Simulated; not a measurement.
# Photoemission of graphene with a substitutional P in every 14 sites, part 4 of 4

Wanted: the XPS lines and the band structure of graphene with a substitutional P in every 14 sites.

DFT, LDA, plane-wave PAW, default files, scalar-relativistic.

So far, work function, upper face (eV): step 2 (the plain sheet) 4.56; step 3 (relaxation) 4.33.

In doubt: the core-hole state may not be the lowest (step 5), which bears on core levels.

### Step 4. Bands, DOS and potential (continued)

The broadened DOS, unweighted empty DOS by E, zero at the Fermi level; read off at these points:

E (eV), broadened DOS, unweighted empty DOS (states/eV/cell) and a bar:
```
    -0.93       0.00 
    -0.72       0.00 
    -0.62       0.01 
    -0.42       0.09 
    -0.33       0.23 #
    -0.12       0.84 ####
    -0.03       1.24 #####
     0.17       1.65 #######
     0.38       1.24 #####
     0.47       0.97 ####
     0.68       0.91 ####
     0.78       1.23 #####
     0.97       2.09 #########
     1.07       2.38 ##########
     1.27       2.51 ###########
     1.48       2.46 ##########
     1.57       2.45 ##########
     1.77       2.38 ##########
     1.88       2.28 ##########
     2.08       2.07 #########
     2.17       2.01 #########
     2.38       1.99 ########
     2.48       2.02 #########
     2.67       2.23 ##########
     2.88       2.53 ###########
     2.98       2.59 ###########
     3.17       2.43 ##########
     3.27       2.34 ##########
     3.48       2.55 ###########
     3.58       2.83 ############
     3.77       3.40 ###############
     3.98       3.91 #################
     4.08       4.22 ##################
     4.28       4.97 #####################
     4.38       5.33 #######################
     4.58       6.01 ##########################
     4.67       6.33 ###########################
     4.88       7.03 ##############################
```

The spectra weight each projected shell by its atomic cross section (Dirac–Hartree–Slater) and angular factor, for linear light with the analyser at 54.7° from the polarisation. Broadening, on top of any smearing of the DOS itself: a Gaussian of 0.3 eV and a Lorentzian of 0.2 eV plus 0 times the binding energy (full widths), Fermi edge at 300 K. Each atom is damped by exp[−depth/(λ cos θ)], θ = 30° from the normal, λ from the universal curve. Curves are cut 10 eV under the photon energy, above any shell that the free atom's threshold puts out of reach, or at the lower edge of the window: 11.2 eV at 21.2 eV, 21.4 eV at 40.8 eV, 21.4 eV at 1486.7 eV and 21.4 eV at 8047.8 eV. Dipole terms alone, which is rough above 3 keV; no background, satellites or final-state effects.

Share of each shell in the spectrum's area (%), by photon energy:

```tsv
shell	21.2 eV	40.8 eV	1486.7 eV	8047.8 eV
P 3s	0.1	0.8	17.2	34.4
P 3p	1.2	1.3	8.7	3.7
C 2s	1.4	15.8	66.9	60.7
C 2p	97.3	82.1	7.2	1.2
```

States with weight above 0.08 nearest the zero at K of the zone, within the window kept, -10.0 to 4.8 eV (levels that the program groups as degenerate share a row):

```tsv
E (eV)	weight, total	spin
-1.11	0.49	down
-1.11	0.49	up
-0.28	0.80	down
-0.28	0.80	up
0.98	0.34	down
0.98	0.34	up
4.17	0.09	down
4.17	0.09	up
```

States with weight above 0.08 nearest the zero at Γ of the zone, within the window kept, -10.0 to 4.8 eV (levels that the program groups as degenerate share a row):

```tsv
E (eV)	weight, total	spin
-3.81	0.16	down
-3.81	0.16	up
-2.71	1.29	down
-2.71	1.29	up
0.39	0.18	down
0.39	0.18	up
3.07	0.14	down
3.07	0.14	up
3.38	0.86	down
3.38	0.86	up
```

The largest force component on a free atom is 0.006 eV/Å, so the atoms are at rest for these settings too. The starting moments died away, so the state found is non-magnetic. At the Fermi level the DOS is 3.86 states/eV a cell, and on the broadened curves C 2p holds 79 % of the total there.

### Step 5. Core levels by total-energy differences

XPS shifts tell sites apart. Each chosen atom gets a core hole in a self-consistent pass of its own.

input.yaml reads:

```yaml
crystal:
  lattice:
    - [6.1675, 2.1364846711, 0.0]
    - [-4.934, 4.2729693423, 0.0]
    - [0.0, 0.0, 14.6085549507]
  atoms:
    - { symbol: P_h, position: [0.8095358436, 0.7628783062, 0.5366762173], spin: 0.3 }
    - { symbol: C, position: [0.1859723621, 0.2362455375, 0.4773213947] }
    - { symbol: C_h, position: [0.4762066086, 0.0962078461, 0.4684944796] }
    - { symbol: C, position: [0.1032847907, 0.6217632729, 0.4786133243], spin: 0.3 }
    - { symbol: C, position: [0.5212541994, 0.9071290692, 0.4754439579], spin: 0.3 }
    - { symbol: C_h, position: [0.6020943115, 0.5026038569, 0.4868034655], spin: 0.3 }
    - { symbol: C, position: [0.9064784103, 0.3864443542, 0.4773280302] }
    - { symbol: C, position: [0.9506563338, 0.1977360741, 0.4786084736], spin: 0.3 }
    - { symbol: C, position: [0.7567185126, 0.9703234805, 0.4867962942], spin: 0.3 }
    - { symbol: C, position: [0.3746855363, 0.4691360527, 0.4786090259], spin: 0.3 }
    - { symbol: C, position: [0.336173422, 0.6659392567, 0.4773246993] }
    - { symbol: C_h, position: [0.2420793757, 0.0511634183, 0.4754432536], spin: 0.3 }
    - { symbol: C, position: [0.6652860987, 0.3303341811, 0.4754459736], spin: 0.3 }
    - { symbol: C, position: [0.0698107777, 0.8156993176, 0.4868045433], spin: 0.3 }
magnetization:
  spin_polarized: true
kpoints:
  mp_grid: { grid: [12, 12, 1] }
scf:
  occupations: { method: fermi_dirac, width: 0.03 }
  n_extra_bands: 12
hamiltonian:
  xc: lda
  pseudopotentials: { kind: paw }
output:
  forces: true
  write_potential: true
  volumetric_format: []
  core_levels: { shells: { C_h: "1s", P_h: "2p" }, counted_from: fermi_level }
efield:
  axis: 3
  dipole_correction: true
```

Started as:

```sh
> dft run input.yaml --threads 4 --pin off --max-ram 12288MiB --backend cpu --events-out ev --progress --plain --runs-dir out
```

Numbers of over 12 decimals in the logs are rounded to 6 here.

Log:

```text
[...]
Crystal: 14 atoms, lattice volume = 538.982 Å³
Basis set: ecut = 420 eV, 10477 PW (Γ)
Bands: 41, of which v1, the nominal top of the filled ones, is band 29 counted from 1 (28 counted from 0)
Symmetry: 1 space group operations
k-points: 74 of 144 (time reversal used)
[...]
Starting moments: Σ|m| = 3 μB on 10 of 14 sites
[...]
SCF iter   1: F=—  HF=-3891.064766 eV  |F-HF|=—  |Δ(HF+E_count)|=         —  Δρ=3.83e-2 (↑3.06e-2 ↓3.83e-2)  dr2=2.67e1  dr2_m=2.92e-1  M=0.347 μB ∫|m|=0.471 μB  β_m=0.30  ethr=3.10e-3  p=-0.000 e·Å  D=-2.68e-8 V/Å  ΔV_dip=0.00 eV  dr2_dipole=1.56e-1  V_vac-E_F(+/−)=7.69/7.69 eV  ⟨swp⟩=14.8  Hψ=46450  notcnv=0  defer=136
[...]
SCF iter  20: F=-3881.326692 eV  HF=-3881.326692 eV  |F-HF|=3.04e-10  |Δ(HF+E_count)|=  2.61e-10  Δρ=1.66e-7 (↑1.66e-7 ↓1.36e-7)  dr2=7.10e-10  dr2_m=5.53e-12  M=-0.000 μB ∫|m|=0.000 μB  ethr=5.80e-12  p=0.025 e·Å  D=8.36e-3 V/Å  ΔV_dip=-0.12 eV  dr2_dipole=1.39e-12  V_vac-E_F(+/−)=4.33/4.46 eV  ⟨swp⟩=6.8  Hψ=35253  notcnv=0
SCF 1 converged in 20 iterations: F = -3881.326692 eV  dr2 = 7.10e-10
[...]
── core hole 1/4: 2p of P_h 0 ──
── 2p of P_h 0: 129.448 eV over the cell without the hole, in 14 iterations ──
── core hole 2/4: 1s of C_h 2 ──
── 1s of C_h 2: 280.345 eV over the cell without the hole, in 11 iterations ──
── core hole 3/4: 1s of C_h 5 ──
── 1s of C_h 5: 279.473 eV over the cell without the hole, in 12 iterations ──
── core hole 4/4: 1s of C_h 11 ──
── 1s of C_h 11: 280.533 eV over the cell without the hole, in 13 iterations ──
SCF converged after 20 iterations
Magnetization: -0.0000 μB (28.5000 up, 28.5000 down)
Absolute magnetization: 0.0000 μB (∫|ρ↑−ρ↓|, with the PAW one-centre terms)
[...]
Per-site moments (μB) at R_I (Å): [(-6.493908652364955e-7, 0.708482), (-1.0642026022092328e-6, 0.576890), (-2.2809884560957605e-7, 0.580836), (3.959501292738256e-7, 0.574688), (3.0280669830830685e-7, 0.572431), (-1.228118865268861e-6, 0.572430), (-1.0702116824721664e-6, 0.576878), (3.950292153302969e-7, 0.574692), (-1.226620124190481e-6, 0.572431), (3.938918199722244e-7, 0.574693), (-1.067127475887927e-6, 0.576887), (3.0123168359353035e-7, 0.572437), (3.0464427138450583e-7, 0.572430), (-1.228302943392649e-6, 0.572437)]
Free energy (F): -3881.326692 eV
[...]
Internal energy: -3881.313884 eV  (E = F + TS)
E sigma→0 (E₀):  -3881.320288 eV
Entropy (-TS):   -0.012808 eV (-0.915 meV/atom)
Fermi energy:    -1.573437 eV
Dipole field:    D = 0.008361 V/Å  (p = 0.024904 e·Å, saw-weighted, corrected)
Work function:   Φ+ = 4.3342 eV   Φ− = 4.4563 eV
[...]
--- Forces (eV/Å), atoms counted from 1 ---
  atom   1  P_h     0.00063667     0.00042365     0.00159439
  atom   2  C      -0.00502770     0.00076835    -0.00150405
  atom   3  C_h    -0.00040959     0.00005359     0.00511082
  atom   4  C      -0.00114154     0.00108910     0.00312162
  atom   5  C      -0.00260283     0.00339088     0.00210086
  atom   6  C_h    -0.00142219     0.00136906    -0.00676730
  atom   7  C       0.00218532     0.00457333    -0.00204255
  atom   8  C      -0.00020090    -0.00230374     0.00301504
  atom   9  C       0.00155767    -0.00007805    -0.00607646
  atom  10  C       0.00238580    -0.00050360     0.00312656
  atom  11  C       0.00189168    -0.00443551    -0.00165621
  atom  12  C_h     0.00445200     0.00032268     0.00258344
  atom  13  C      -0.00117643    -0.00352320     0.00258213
  atom  14  C      -0.00112437    -0.00115317    -0.00657665
  max |Σ_I F_I| component: 1.39e-3 eV/Å
--- Band table (eV; the first three rows and the last of 148) ---
  k-point 0 ↑: bands = [... 25 lower, -5.3855, -4.2875, -4.2874, -1.1807, 1.4966, 1.4967, 1.8069, 2.0485, ... 8 higher]
  k-point 1 ↑: bands = [... 25 lower, -5.1194, -4.3235, -4.3026, -1.2058, 1.1784, 1.3227, 1.7523, 1.9134, ... 8 higher]
  k-point 2 ↑: bands = [... 25 lower, -4.8644, -4.3453, -4.2452, -1.2810, 0.6414, 0.9915, 1.6261, 1.9975, ... 8 higher]
  k-point 73 ↓: bands = [... 25 lower, -4.1718, -3.6742, -3.3544, -1.6498, -0.4816, -0.3656, 1.5093, 2.3916, ... 8 higher]
--- Core levels from the Fermi level (as output.core_levels.counted_from types it; a hole's nearest image at 6.5 Å) ---
  atom         alike  shell      binding/eV   shift/eV difference/eV images/eV   SCF
  P_h 0            1     2p         129.448     +0.000       129.448         –    14
  C_h 2            1     1s         280.345     +0.000       280.345         –    11
  C_h 5            1     1s         279.473     -0.872       279.473         –    12
  C_h 11           1     1s         280.533     +0.187       280.533         –    13
  the dataset of P_h with a 2p hole: scattering error 0.002 eV (0.000 eV in the local channel); free atom: scalar-relativistic, large and small components
  the two lines of P_h's 2p: 2p1/2 +0.581 eV and 2p3/2 -0.291 eV off its levels, 1 : 2 in strength
  the dataset of C_h with a 1s hole: scattering error 0.003 eV (0.001 eV in the local channel); free atom: scalar-relativistic, large and small components
  P_h 0 2p: seeded_moment_not_kept, stability_check_not_made
  C_h 2 1s: seeded_moment_not_kept, stability_check_not_made
  C_h 5 1s: seeded_moment_not_kept, stability_check_not_made
  C_h 11 1s: seeded_moment_not_kept, stability_check_not_made
```

The job ended after 13 min (4 threads of Arm Neoverse V2, shared host; peak memory 2.5 GiB).

Numbers from this step:

| Property | Result |
| --- | --- |
| symmetry operations | 1 |

Each level is the free energy with the hole less that without it. The electron goes to the Fermi level, so the difference is a binding energy from E_F. The hole's nearest image is 6.5 Å away.

```tsv
atom	region	shell	level (eV)	shift (eV)	potential at nucleus, shift (V)	j lines (eV)	doubts
P1	centre	2p	129.45	-	+0.00	130.03 / 129.16	seeded moment not kept, stability check not made
C3	far	1s	280.35	-0.19	-0.10	-	seeded moment not kept, stability check not made
C6	centre	1s	279.47	-1.06	-0.33	-	seeded moment not kept, stability check not made
C12	next shell	1s	280.53	+0.00	+0.00	-	seeded moment not kept, stability check not made
```

Levels of p, d and f shells are means over their two j lines, weighted by degeneracy; the splitting comes from the atom's own solve. Shifts count from the last listed atom of each element. A higher potential at the nucleus binds core electrons more tightly, so that column is a rough initial-state shift.

The C 1s lines of the listed atoms alone (other atoms of the cell aren't counted), as Gaussians 0.5 eV wide, no depth weighting. The intensity by C 1s level; read off at these points:

```tsv
C 1s level (eV)	intensity (%)
278.40	1.6e-4
278.60	0.0117
278.80	0.363
279.00	4.61
279.20	24.1
279.40	51.9
279.47	55.1
279.60	46.2
279.80	19.1
280.00	19.6
280.20	59.9
280.40	98.6
280.44	100.0
280.60	79.3
280.80	30.6
281.00	5.38
281.20	0.413
281.40	0.0135
281.60	1.9e-4
```

No moment survives the cycle: this start ends non-magnetic.

### Step 6. Maps in the surface zone

Analysers record intensity over the zone at fixed energy, so the same weights are taken on a square grid of wave vectors.

input.yaml reads:

```yaml
crystal:
  lattice:
    - [6.1675, 2.1364846711, 0.0]
    - [-4.934, 4.2729693423, 0.0]
    - [0.0, 0.0, 14.6085549507]
  atoms:
    - { symbol: P, position: [0.8095358436, 0.7628783062, 0.5366762173], spin: 0.3 }
    - { symbol: C, position: [0.1859723621, 0.2362455375, 0.4773213947] }
    - { symbol: C, position: [0.4762066086, 0.0962078461, 0.4684944796] }
    - { symbol: C, position: [0.1032847907, 0.6217632729, 0.4786133243], spin: 0.3 }
    - { symbol: C, position: [0.5212541994, 0.9071290692, 0.4754439579], spin: 0.3 }
    - { symbol: C, position: [0.6020943115, 0.5026038569, 0.4868034655], spin: 0.3 }
    - { symbol: C, position: [0.9064784103, 0.3864443542, 0.4773280302] }
    - { symbol: C, position: [0.9506563338, 0.1977360741, 0.4786084736], spin: 0.3 }
    - { symbol: C, position: [0.7567185126, 0.9703234805, 0.4867962942], spin: 0.3 }
    - { symbol: C, position: [0.3746855363, 0.4691360527, 0.4786090259], spin: 0.3 }
    - { symbol: C, position: [0.336173422, 0.6659392567, 0.4773246993] }
    - { symbol: C, position: [0.2420793757, 0.0511634183, 0.4754432536], spin: 0.3 }
    - { symbol: C, position: [0.6652860987, 0.3303341811, 0.4754459736], spin: 0.3 }
    - { symbol: C, position: [0.0698107777, 0.8156993176, 0.4868045433], spin: 0.3 }
magnetization:
  spin_polarized: true
kpoints:
  mp_grid: { grid: [12, 12, 1] }
scf:
  occupations: { method: fermi_dirac, width: 0.03 }
  n_extra_bands: 11
hamiltonian:
  xc: lda
  pseudopotentials: { kind: paw }
output:
  forces: true
  write_potential: true
  volumetric_format: []
  eigenstates:
    kpoints:
      - [-0.4093138, 0.1917911, 0.0]
      - [-0.23037, 0.0486362, 0.0]
      - [-0.0514265, -0.0945186, 0.0]
      - [0.127517, -0.2376734, 0.0]
      - [0.3064605, -0.3808282, 0.0]
      - [0.485404, 0.476017, 0.0]
      # [... 213 more points ...]
      - [-0.1789435, 0.1431548, 0.0]
      - [0.0, 0.0, 0.0]
    e_range: [-3.0, 1.5]
    unfold: { supercell_matrix: [[3, 1, 0], [-1, 2, 0], [0, 0, 1]] }
efield:
  axis: 3
  dipole_correction: true
```

Log:

```text
[...]
Crystal: 14 atoms, lattice volume = 538.982 Å³
Basis set: ecut = 420 eV, 10477 PW (Γ)
Bands: 40, of which v1, the nominal top of the filled ones, is band 29 counted from 1 (28 counted from 0)
Symmetry: 3 space group operations
k-points: 26 of 144 (time reversal used)
[...]
Starting moments: Σ|m| = 3 μB on 10 of 14 sites
[...]
SCF iter   1: F=—  HF=-3891.060500 eV  |F-HF|=—  |Δ(HF+E_count)|=         —  Δρ=3.83e-2 (↑3.06e-2 ↓3.83e-2)  dr2=2.66e1  dr2_m=2.92e-1  M=0.347 μB ∫|m|=0.471 μB  β_m=0.30  ethr=3.10e-3  p=-0.000 e·Å  D=-2.68e-8 V/Å  ΔV_dip=0.00 eV  dr2_dipole=1.55e-1  V_vac-E_F(+/−)=7.69/7.69 eV  ⟨swp⟩=17.8  Hψ=17367  notcnv=0  defer=16
[...]
SCF iter  20: F=-3881.326692 eV  HF=-3881.326692 eV  |F-HF|=1.91e-11  |Δ(HF+E_count)|=  3.22e-10  Δρ=4.58e-8 (↑4.58e-8 ↓3.92e-8)  dr2=3.46e-11  dr2_m=2.79e-12  M=-0.000 μB ∫|m|=0.000 μB  ethr=1.00e-12  p=0.025 e·Å  D=8.36e-3 V/Å  ΔV_dip=-0.12 eV  dr2_dipole=1.43e-13  V_vac-E_F(+/−)=4.33/4.46 eV  ⟨swp⟩=5.9  Hψ=10879  notcnv=0
SCF 1 converged in 20 iterations: F = -3881.326692 eV  dr2 = 3.46e-11
[...]
SCF converged after 20 iterations
Magnetization: -0.0000 μB (28.5000 up, 28.5000 down)
Absolute magnetization: 0.0000 μB (∫|ρ↑−ρ↓|, with the PAW one-centre terms)
[...]
Per-site moments (μB) at R_I (Å): [(-5.433612261443163e-7, 0.708486), (-6.496254803518669e-7, 0.576885), (2.9705025996620784e-8, 0.580838), (1.4430955026992982e-7, 0.574691), (1.088435951849453e-7, 0.572433), (-9.68617958571307e-7, 0.572433), (-6.496254803509532e-7, 0.576885), (1.4430955028626374e-7, 0.574691), (-9.68617958570105e-7, 0.572433), (1.443095502710684e-7, 0.574691), (-6.496254803701485e-7, 0.576885), (1.088435951719734e-7, 0.572433), (1.0884359515934016e-7, 0.572433), (-9.686179585684108e-7, 0.572433)]
Free energy (F): -3881.326692 eV
[...]
Internal energy: -3881.313884 eV  (E = F + TS)
E sigma→0 (E₀):  -3881.320288 eV
Entropy (-TS):   -0.012808 eV (-0.915 meV/atom)
Fermi energy:    -1.573426 eV
Dipole field:    D = 0.008363 V/Å  (p = 0.024911 e·Å, saw-weighted, corrected)
Work function:   Φ+ = 4.3342 eV   Φ− = 4.4563 eV
[...]
--- Forces (eV/Å), atoms counted from 1 ---
  atom   1  P     -0.00000000    -0.00000000     0.00159755
  atom   2  C     -0.00495401     0.00031642    -0.00173375
  atom   3  C     -0.00000000     0.00000000     0.00511178
  atom   4  C     -0.00126518     0.00158014     0.00308840
  atom   5  C     -0.00252059     0.00328943     0.00241998
  atom   6  C     -0.00085237     0.00142706    -0.00647560
  atom   7  C      0.00275103     0.00413209    -0.00173375
  atom   8  C     -0.00073585    -0.00188575     0.00308840
  atom   9  C      0.00166205     0.00002464    -0.00647560
  atom  10  C      0.00200103     0.00030561     0.00308840
  atom  11  C      0.00220298    -0.00444851    -0.00173375
  atom  12  C      0.00410903     0.00053817     0.00241998
  atom  13  C     -0.00158844    -0.00382761     0.00241998
  atom  14  C     -0.00080968    -0.00145170    -0.00647560
  max |Σ_I F_I| component: 1.39e-3 eV/Å
--- Band table (eV; the first three rows and the last of 52) ---
  k-point 0 ↑: bands = [... 25 lower, -5.3854, -4.2874, -4.2874, -1.1806, 1.4966, 1.4966, 1.8069, 2.0486, ... 7 higher]
  k-point 1 ↑: bands = [... 25 lower, -5.1194, -4.3235, -4.3027, -1.2058, 1.1784, 1.3227, 1.7523, 1.9134, ... 7 higher]
  k-point 2 ↑: bands = [... 25 lower, -4.8644, -4.3453, -4.2451, -1.2810, 0.6414, 0.9915, 1.6261, 1.9975, ... 7 higher]
  k-point 25 ↓: bands = [... 25 lower, -4.4699, -4.3716, -2.6829, -1.8529, -0.5894, 0.2694, 0.3672, 2.5988, ... 7 higher]
```

Elapsed: 4.9 min, on 4 threads; peak memory 4.8 GiB; 19 min of CPU time.

This step gave:

```yaml
symmetry_operations: 3
```

A(k, E = +0.00 eV), total over kx and ky. Zero: Fermi level; centre [0, 0, 0]; axes [1, 0, 0], [0, 1, 0].

Ten even steps from '0' (0.04 eV⁻¹) to '9' (2.67 eV⁻¹):
```
000064011020003380002
011244830041029470001
200092287231762280002
100074910030029541210
200082300010100270001
121500200010100050110
100310110100100043300
201512100000110110500
328000200212101000730
948000102000200121459
329000202000202000923
954121002000201000849
037000101212002000823
005011011000001215102
003340001001011013001
011050001010002005121
100072001010003280002
012145920030019470001
200082267132782290002
100074920140038442110
200083300020110460000
```
Columns: kx (Å⁻¹) from -1.82 to 1.82; rows upwards: ky (Å⁻¹) from -1.82 to 1.82.

A(k, E = -0.50 eV), total over kx and ky. Zero: Fermi level; centre [0, 0, 0]; axes [1, 0, 0], [0, 1, 0].

Ten even steps from '0' (0.009 eV⁻¹) to '9' (0.604 eV⁻¹):
```
000010000000000110000
000013110000001310000
000019611111126910000
000013100000001310000
000011000000000010000
000010000000000001000
000100000000000001000
001000000000000001000
011000000000000000100
131000000000000000131
591000000000000000195
131000000000000000131
001000000000000000110
000100000000000000100
000100000000000001000
000100000000000010000
000010000000000110000
000013100000001310000
000019621111116910000
000013100000011310000
000011000000000010000
```
Columns: kx (Å⁻¹) from -1.82 to 1.82; rows upwards: ky (Å⁻¹) from -1.82 to 1.82.

In the map at +0.00 eV the intensity peaks 1.83 Å⁻¹ from the map's centre (the map runs past the first zone), and 24 % of the points pass 30 % of that peak; the grid step of 0.18 Å⁻¹ is coarse against sharp contours.

### Step 7. What came out

```yaml
work_function: 4.33 eV (other face 4.46 eV)
change_from_the_clean_face: -0.22 eV
c_core_shifts_among_the_listed_atoms_from_the_last_listed_one: -1.06 to +0.00 eV
```

The Fermi level of graphene with a substitutional P in every 14 sites lies 4.33 eV (other face 4.46 eV) below the vacuum, a change of -0.22 eV from the clean face. Core shifts: C -1.06 to +0.00 eV. Among the sites run, the most bound C 1s level is that of C12 (next shell), bonded to 3 C; the least bound, 1.06 eV shallower, that of C6 (centre), bonded to 2 C and 1 P. At 21.2 eV the valence spectrum has its highest listed peaks within 10.8 eV at 2.6 eV (C 2p), 3.6 eV (C 2p), 4.5 eV (C 2p), 5.7 eV (C 2p) and 6.5 eV (C 2p). At 1486.7 eV the valence spectrum has its highest listed peaks within 20.9 eV at 14.5 eV (C 2s), 15.1 eV (C 2s), 17.8 eV (C 2s), 18.4 eV (C 2s) and 19.1 eV (C 2s). The shell named is the one with most of the intensity, cross sections included, not always the one with most states there.

[Logs are printed without paths, hosts, clocks, repeated set-up lines and the standing remarks that a program may print on its own settings, such as how far it seeks lower states.]

[Hosts, paths, dates, database ids (printed as entryN), source tags and the programs' standing remarks are cut or masked in the printed files.]

[Maps of the electrostatic potential energy from the program leave out the sawtooth potential of an applied field or a dipole correction, so their vacuum need not be flat; work functions include it.]
